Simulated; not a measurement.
# NiTe2 monolayer: parallel and opposed starts

Aim: find out whether NiTe2 monolayer keeps magnetic moments.

Method: PBEsol with U = 6.6 eV on Ni d, ortho-atomic projectors; plane waves, U on orthogonalised atomic orbitals unless named otherwise, collinear spin, no spin–orbit coupling.

### Step 1. Starting point

The cell holds 3 atoms: 1 Ni and 2 Te. Cell: a = 3.861 Å, b = 3.861 Å, c = 17.648 Å, α = 90.0°, β = 90.0°, γ = 120.0°. It derives from NiTe2. one layer cut from the bulk crystal, unrelaxed, 15 A of vacuum. Vacuum lies along c.

### Step 2. Which atoms carry moments

One run in the crystal's own cell, under PBEsol with U = 6.6 eV on Ni d, ortho-atomic projectors, shows which elements keep a moment. Transition or f elements with 0.3 μB or more enter the spin model; moments induced on other atoms do not.

input.yaml reads:

```yaml
crystal:
  lattice:
    - [3.860999951, 0.0, 0.0]
    - [-1.930499976, 3.343724042, 0.0]
    - [0.0, 0.0, 17.6485]
  atoms:
    - { symbol: Ni, position: [0.0, 0.0, 0.5], spin: 2.0 }
    - { symbol: Te, position: [0.666666667, 0.333333333, 0.575035] }
    - { symbol: Te, position: [0.333333333, 0.666666667, 0.424965] }
magnetization:
  spin_polarized: true
kpoints:
  mp_grid: { grid: [8, 8, 1] }
hamiltonian:
  xc: pbesol
  hubbard:
    sites: [{ species: Ni, l: d, u_eff: 6.6 }]
    projectors: ortho-atomic
scf:
  occupations: { method: fermi_dirac, width: 0.05 }
output:
  eigenvalues: true
```

The run is started by

```bash
$ dft run input.yaml --threads 4 --pin off --max-ram 8192MiB --backend cpu --events-out ev --progress --plain --runs-dir out
```

Numbers of over 12 decimals in the logs are rounded to 6 here.

Output:

```text
Engine: dft, aarch64-unknown-linux-gnu
Pseudopotentials: kind: paw
Pseudopotential: Ni, paw, valence charge 18, recommended cutoff 420 eV (normal), Ni.paw
Pseudopotential: Te, paw, valence charge 16, recommended cutoff 420 eV (normal), Te.paw
Functional definition: PBEsol
  exchange = pbesol_x
  correlation = pbesol_c
Crystal: 3 atoms, lattice volume = 227.844 Å³
Basis set: ecut = 420 eV, 4475 PW (Γ)
Bands: 32, of which v1, the nominal top of the filled ones, is band 25 counted from 1 (24 counted from 0)
Symmetry: 12 space group operations
Space group: P-3m1 (ITA 164), of the structure as read, at distance tolerance 6.1e-5 Å
Magnetic group: BNS 164.85 (UNI 1315), of the structure as read, at distance tolerance 6.1e-5 Å
k-points: 10 of 64
Non-local potential: Ni, projectors of the file, l = 0: 3, l = 1: 2, l = 2: 3, l = 3: 1
Non-local potential: Te, projectors of the file, l = 0: 2, l = 1: 2, l = 2: 2, l = 3: 2
PAW form: soft (Blöchl's): semilocal exchange-correlation on the pseudo side does not see the compensation charge
PAW frozen core: Ni, regenerated for the run's functional, and the local potential with it (the file was generated under x = pbe(κ = 0.804, μ = 0.219515), c = pbe(β = 0.066725))
PAW frozen core: Te, regenerated for the run's functional, and the local potential with it (the file was generated under x = pbe(κ = 0.804, μ = 0.219515), c = pbe(β = 0.066725))
PAW one-centre angular grid: Ni, 590 points (default); XC on 64 Gauss nodes
PAW one-centre angular grid: Te, 590 points (default); XC on 64 Gauss nodes
Initial density: superposition of atomic densities (neutral atoms: chi_scale 0, normalization atom)
Starting moments: Σ|m| = 2 μB on 1 of 3 sites
Initial wavefunctions: pseudopotential atomic-orbital guess
Functional: x = pbesol(κ = 0.804, μ = 0.123457), c = pbesol(β = 0.046)
SCF iter   1: F=—  HF=-19606.400762 eV  |F-HF|=—  |Δ(HF+E_count)|=         —  Δρ=9.17e-2 (↑1.04e-2 ↓9.17e-2)  dr2=1.92e1  dr2_m=5.02e0  M=0.289 μB ∫|m|=0.430 μB  β_m=0.30  ethr=3.10e-3  ⟨swp⟩=9.6  Hψ=3325  notcnv=0  defer=3
preconditioner: auto → none  [metal: Δε(μ)=0.035 eV  Ē_g=10.430 eV  σ=0.050 eV  W_gap=0.17  n_scr=40 (ndim 8)  ℏωp=11.5 eV  f_vac=0.638  D(μ)=2.78/eV (n_scr^D=8)  sad-step TF]
SCF iter   2: F=—  HF=-19605.383818 eV  |F-HF|=—  |Δ(HF+E_count)|=    1.02e0  Δρ=3.71e-2 (↑3.71e-2 ↓1.72e-2)  dr2=1.60e0  dr2_m=1.18e0  M=0.218 μB ∫|m|=1.016 μB  β_m=0.30  ethr=3.10e-3  ⟨swp⟩=3.2  Hψ=1658  notcnv=0  defer=22
SCF iter   3: F=—  HF=-19605.137254 eV  |F-HF|=—  |Δ(HF+E_count)|=   2.47e-1  Δρ=2.00e-2 (↑2.00e-2 ↓1.97e-2)  dr2=2.30e-1  dr2_m=7.56e-1  M=0.220 μB ∫|m|=0.893 μB  β_m=0.30  ethr=3.10e-3  ⟨swp⟩=3.0  Hψ=1362  notcnv=0  defer=21
[...]
SCF iter   7: F=—  HF=-19605.487676 eV  |F-HF|=—  |Δ(HF+E_count)|=   4.25e-2  Δρ=9.12e-3 (↑9.12e-3 ↓3.43e-3)  dr2=7.71e-2  dr2_m=7.80e-2  M=0.108 μB ∫|m|=0.872 μB  β_m=0.47  ethr=2.46e-5  ⟨swp⟩=2.2  Hψ=1134  notcnv=0  defer=21
SCF iter   8: F=—  HF=-19605.599503 eV  |F-HF|=—  |Δ(HF+E_count)|=   1.12e-1  Δρ=1.73e-2 (↑3.91e-3 ↓1.73e-2)  dr2=8.92e-1  dr2_m=9.72e-2  M=0.095 μB ∫|m|=0.689 μB  β_m=0.15  ethr=2.46e-5  ⟨swp⟩=3.1  Hψ=1625  notcnv=0  defer=21  recentre
SCF iter   9: F=—  HF=-19605.512106 eV  |F-HF|=—  |Δ(HF+E_count)|=   8.74e-2  Δρ=4.36e-3 (↑4.34e-3 ↓4.36e-3)  dr2=9.33e-5  dr2_m=3.95e-2  M=0.093 μB ∫|m|=0.798 μB  β_m=0.47  ethr=2.46e-5  ⟨swp⟩=3.1  Hψ=1575  notcnv=0  defer=20
[...]
SCF 1 converged in 21 iterations: F = -19605.537878 eV  dr2 = 1.46e-9
[...]
Symmetry: 1 space group operations
k-points: 34 of 64 (time reversal used)
[...]
SCF 2 converged in 23 iterations: F = -19605.537878 eV  dr2 = 1.22e-9
an SCF from ferromagnetic starting moments (2.00, 0.00, 0.00 Bohr magnetons, atom by atom) closed no lower than the state that the run had reached (-0.00 meV in free energy), which stands; the SCF set out from the atoms and, under a Hubbard term, can stand on another filling of the shells than the run's state, so that by this SCF it is not known whether that order lies lower
SCF converged after 21 iterations
Magnetization: 0.0627 μB (25.0313 up, 24.9687 down)
Absolute magnetization: 0.2212 μB (∫|ρ↑−ρ↓|, with the PAW one-centre terms)
Spin contamination: 0.0112 ħ² per cell (⟨S²⟩ above its minimum at these occupations)
Per-site moments (μB) at R_I (Å): [(0.130238, 1.069542), (-0.018086, 1.069542), (-0.018086, 1.069542)]
Free energy (F): -19605.537878 eV
Harris-Foulkes:  -19605.537878 eV  (|F-HF|=1.20e-9)
Internal energy: -19605.526600 eV  (E = F + TS)
E sigma→0 (E₀):  -19605.532239 eV
Entropy (-TS):   -0.011278 eV (-3.759 meV/atom)
Fermi energy:    0.417513 eV
--- Per-component energies (eV) ---
  E_band       = -1403.102405
  E_kinetic    = 647.352702
  E_local      = -37396.688653  (includes V_loc(G=0)·N_el)
  E_nonlocal   = 29.996493
  E_hartree    = 18477.778367
  E_xc         = -329.809302
  E_vxc        = -315.782901  (∫ρ·V_xc dr)
  E_hubbard    = 2.594692  (on-site DFT+U / exact-exchange correction)
  E_vhub       = -24.624521  (the Hubbard potential's part of the band-sum identity)
  E_paw        = -10772.653035  (= ΣΔE_a)
  E_vpaw       = -1298.917617  (= ΣTr[D̂ρ^β])
  E_aug_tail   = 0.000126  (compensation charges beyond the density's cutoff)
  E_ewald      = 9734.955091
  E_core_change = 0.946919  (= ΣΔE_core)
  E_smearing   = -0.011278  (= −TS)
  E_closure    = 0.000000  (closes the sum)
  Σ components = -19605.537878   (vs F -19605.537878, Δ=0.00e0)
--- Band table (eV; the first three rows and the last of 20) ---
  k-point 0 ↑: bands = [... 21 lower, -2.2460, -0.1192, 0.7646, 0.7646, 1.7634, 1.7634, 4.2977, 4.5636, ... 3 higher]
  k-point 1 ↑: bands = [... 21 lower, -2.3106, -0.3864, 0.1462, 0.2863, 1.0368, 1.8174, 4.5566, 4.8751, ... 3 higher]
  k-point 2 ↑: bands = [... 21 lower, -2.6262, -1.7552, -0.5860, -0.2332, 0.6192, 1.7738, 4.5198, 5.1321, ... 3 higher]
  k-point 9 ↓: bands = [... 21 lower, -2.7027, -2.6152, -1.9926, -1.7065, 0.7266, 1.0891, 5.1513, 6.5850, ... 3 higher]
Occupation matrices written to <dir>
```

Run time: 24 s. Hardware: 4 threads of Arm Neoverse V2, shared host; peak memory 0.79 GiB.

Reading the cycles: dr2 is the Hartree energy of the density residual (eV), the measure of convergence; HF is the Harris–Foulkes estimate of the energy, which meets the free energy F at convergence.

Spin moment in the sphere by atom:

| atom | spin moment in the sphere (μB) |
| --- | --- |
| Ni1 | 0.130 |
| Te2 | -0.018 |
| Te3 | -0.018 |

The run ends weakly magnetic; no element reaches 0.3 μB.

### Step 3. Parallel start

The parallel start is run again with a narrower occupation width, which is kinder to small moments.

input.yaml, as its differences from that of step 2:

```diff
@@ -19,3 +19,3 @@
 scf:
-  occupations: { method: fermi_dirac, width: 0.05 }
+  occupations: { method: fermi_dirac, width: 0.04 }
 output:
```

Output:

```text
[...]
Crystal: 3 atoms, lattice volume = 227.844 Å³
Basis set: ecut = 420 eV, 4475 PW (Γ)
Bands: 32, of which v1, the nominal top of the filled ones, is band 25 counted from 1 (24 counted from 0)
[... 1 set-up line left out ...]
[...]
k-points: 10 of 64
[...]
Starting moments: Σ|m| = 2 μB on 1 of 3 sites
[...]
SCF iter   1: F=—  HF=-19606.396663 eV  |F-HF|=—  |Δ(HF+E_count)|=         —  Δρ=9.18e-2 (↑1.04e-2 ↓9.18e-2)  dr2=1.92e1  dr2_m=5.02e0  M=0.285 μB ∫|m|=0.430 μB  β_m=0.30  ethr=3.10e-3  ⟨swp⟩=9.8  Hψ=3328  notcnv=0  defer=2
[...]
SCF iter  21: F=-19605.535961 eV  HF=-19605.535961 eV  |F-HF|=1.03e-9  |Δ(HF+E_count)|=   2.96e-9  Δρ=4.03e-7 (↑4.03e-7 ↓3.59e-7)  dr2=1.09e-9  dr2_m=1.00e-11  M=0.072 μB ∫|m|=0.259 μB  ethr=7.62e-12  ⟨swp⟩=1.1  Hψ=1882  notcnv=0
SCF 1 converged in 21 iterations: F = -19605.535961 eV  dr2 = 1.09e-9
[...]
[... 1 set-up line left out ...]
k-points: 34 of 64 (time reversal used)
[...]
SCF 2 converged in 23 iterations: F = -19605.535961 eV  dr2 = 3.46e-10
[...]
SCF converged after 21 iterations
Magnetization: 0.0718 μB (25.0359 up, 24.9641 down)
Absolute magnetization: 0.2598 μB (∫|ρ↑−ρ↓|, with the PAW one-centre terms)
[...]
Per-site moments (μB) at R_I (Å): [(0.152152, 1.069542), (-0.021456, 1.069542), (-0.021456, 1.069542)]
Free energy (F): -19605.535961 eV
[...]
Internal energy: -19605.529544 eV  (E = F + TS)
E sigma→0 (E₀):  -19605.532752 eV
Entropy (-TS):   -0.006417 eV (-2.139 meV/atom)
Fermi energy:    0.405430 eV
[...]
--- Band table (eV; the first three rows and the last of 20) ---
  k-point 0 ↑: bands = [... 21 lower, -2.2544, -0.1156, 0.7670, 0.7670, 1.7523, 1.7523, 4.2983, 4.5643, ... 3 higher]
  k-point 1 ↑: bands = [... 21 lower, -2.3182, -0.3891, 0.1489, 0.2858, 1.0268, 1.8084, 4.5573, 4.8760, ... 3 higher]
  k-point 2 ↑: bands = [... 21 lower, -2.6332, -1.7651, -0.5880, -0.2416, 0.6146, 1.7650, 4.5184, 5.1323, ... 3 higher]
  k-point 9 ↓: bands = [... 21 lower, -2.6847, -2.6068, -1.9831, -1.7053, 0.7393, 1.0998, 5.1504, 6.5853, ... 3 higher]
Occupation matrices written to <dir>
```

Wall time 24 s (4 threads); peak memory 0.79 GiB.

Spin moment in the sphere by atom:

| atom | spin moment in the sphere (μB) |
| --- | --- |
| Ni1 | 0.152 |
| Te2 | -0.021 |
| Te3 | -0.021 |

The run ends ferromagnetic.

### Step 4. Compensated q=(0,1/2,0) +− start

Some crystals lose a parallel moment but keep an opposed one, so this pattern is tried.

input.yaml, the sections that differ from step 3:

```yaml
crystal:
  lattice:
    - [3.860999951, 0.0, 0.0]
    - [-3.860999952, 6.687448084, 0.0]
    - [0.0, 0.0, 17.6485]
  atoms:
    - { symbol: Ni, position: [0.0, 0.0, 0.5], spin: 2.0 }
    - { symbol: Ni, position: [0.0, 0.5, 0.5], spin: -2.0 }
    - { symbol: Te, position: [0.666666667, 0.1666666665, 0.575035] }
    - { symbol: Te, position: [0.666666667, 0.6666666665, 0.575035] }
    - { symbol: Te, position: [0.333333333, 0.3333333335, 0.424965] }
    - { symbol: Te, position: [0.333333333, 0.8333333335, 0.424965] }
kpoints:
  mp_grid: { grid: [8, 4, 1] }
output:
  eigenvalues: true
  write_density: true
  write_potential: true
  elf: true
  volumetric_format: npy
# magnetization, hamiltonian, scf: as in step 3
```

Output:

```text
[...]
Crystal: 6 atoms, lattice volume = 455.688 Å³
Basis set: ecut = 420 eV, 8897 PW (Γ)
Bands: 63, of which v1, the nominal top of the filled ones, is band 50 counted from 1 (49 counted from 0)
Symmetry: 4 space group operations
[...]
k-points: 13 of 32
[...]
Starting moments: Σ|m| = 4 μB on 2 of 6 sites
[...]
k-point 0 ↑: bands = [... 46 lower, -1.3509, -0.1515, 0.7394, 0.7394, 1.2315, 1.7806, 1.9013, 1.9013, ... 9 higher]
  k-point 1 ↑: bands = [... 46 lower, -1.0113, -0.3647, 0.1226, 0.2883, 1.1183, 1.1707, 1.8137, 1.9359, ... 9 higher]
  k-point 2 ↑: bands = [... 46 lower, -0.5674, -0.5674, -0.1375, -0.1375, 0.7064, 0.7064, 1.8919, 1.8919, ... 9 higher]
  k-point 12 ↓: bands = [... 46 lower, -2.1764, -2.1764, -1.0843, -1.0843, 0.3319, 0.3319, 1.2533, 1.2533, ... 9 higher]
Occupation matrices written to <dir>
[key lines of the parts left out:]
SCF converged after 2 iterations
Magnetization: -0.1437 μB (49.9281 up, 50.0719 down)
Free energy (F): -39211.071921 eV
Fermi energy:    0.405424 eV
```

Wall time 2.4 min (4 threads); peak memory 2.2 GiB.

Spin moment in the sphere by atom:

| atom | spin moment in the sphere (μB) |
| --- | --- |
| Ni1 | -0.152 |
| Ni2 | -0.152 |
| Te3 | 0.021 |
| Te4 | 0.021 |
| Te5 | 0.021 |
| Te6 | 0.021 |

The run ends ferromagnetic.

### Step 5. Summary of results

```json
{"start “parallel +”": "ferromagnetic, largest moment 0.152 μB, 0.0 meV an atom", "start “compensated q=(0,1/2,0) +−”": "ferromagnetic, largest moment 0.152 μB, 0.0 meV an atom"}
```

**Reading.** NiTe2 monolayer kept no moment of 0.3 μB in the first parallel run. Of the further starts the lowest ends ferromagnetic, with moments up to 0.15 μB. Moments of this size hang on the mesh and the occupation width. Energies are taken at zero occupation width, and those of different cells carry their own mesh errors.

[Logs and program files are shortened in this print: banners, set-up blocks, solver, clock and traceback lines can be left out without a mark of their own.]

[Logs are printed without paths, hosts, clocks, repeated set-up lines and the standing remarks that a program may print on its own settings, such as how far it seeks lower states.]

[Hosts, paths, dates, database ids (printed as entryN), source tags and the programs' standing remarks are cut or masked in the printed files.]

[Where a cell is said to come from a database of computed structures, the database is the Materials Project.]
